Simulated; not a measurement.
The electronic bands computed for GaSb wire along [110], 16 atoms a period, H-terminated.

Level of theory: DFT PBE, plane waves, PAW; bands of a perfect wire; PAW set soft_1. Settings: cutoff 420 eV, 1×1×19 k-mesh, Fermi-Dirac occupations, smearing width 0.05 eV, PAW set soft 1. The program's warnings: k point list ram cut and xc potential rough in thin density. Spin-orbit coupling is left out.

Electronic bands along the path, in eV, zero at the Fermi level; v1 is the highest filled band, c1 the lowest empty one:

```
  point     v4     v3     v2     v1    c1    c2    c3    c4
      Γ  -1.36  -1.34  -1.01  -0.71  0.74  0.76  0.83  1.04
halfway  -1.62  -1.56  -1.53  -1.40  1.60  1.64  1.86  1.97
      Z  -2.07  -1.93  -1.81  -1.76  1.29  1.37  1.43  1.63
```

What does this show?

The path shows a direct gap of 1.45 eV (valence top at Γ, conduction bottom at Γ). The 236 valence electrons fill 118 bands exactly, which allows a gap.

Run time: 9.5 min on 8 threads of Arm Neoverse N1, shared host (SCF, bands and DOS, PBE, Ga2Sb2H3, 28 atoms, k-mesh 1×1×19, cutoff 420 eV).

[Logs are printed without paths, hosts, clocks, repeated set-up lines and the standing remarks that a program may print on its own settings, such as how far it seeks lower states.]

[Hosts, paths, dates, database ids (printed as entryN), source tags and the programs' standing remarks are cut or masked in the printed files.]
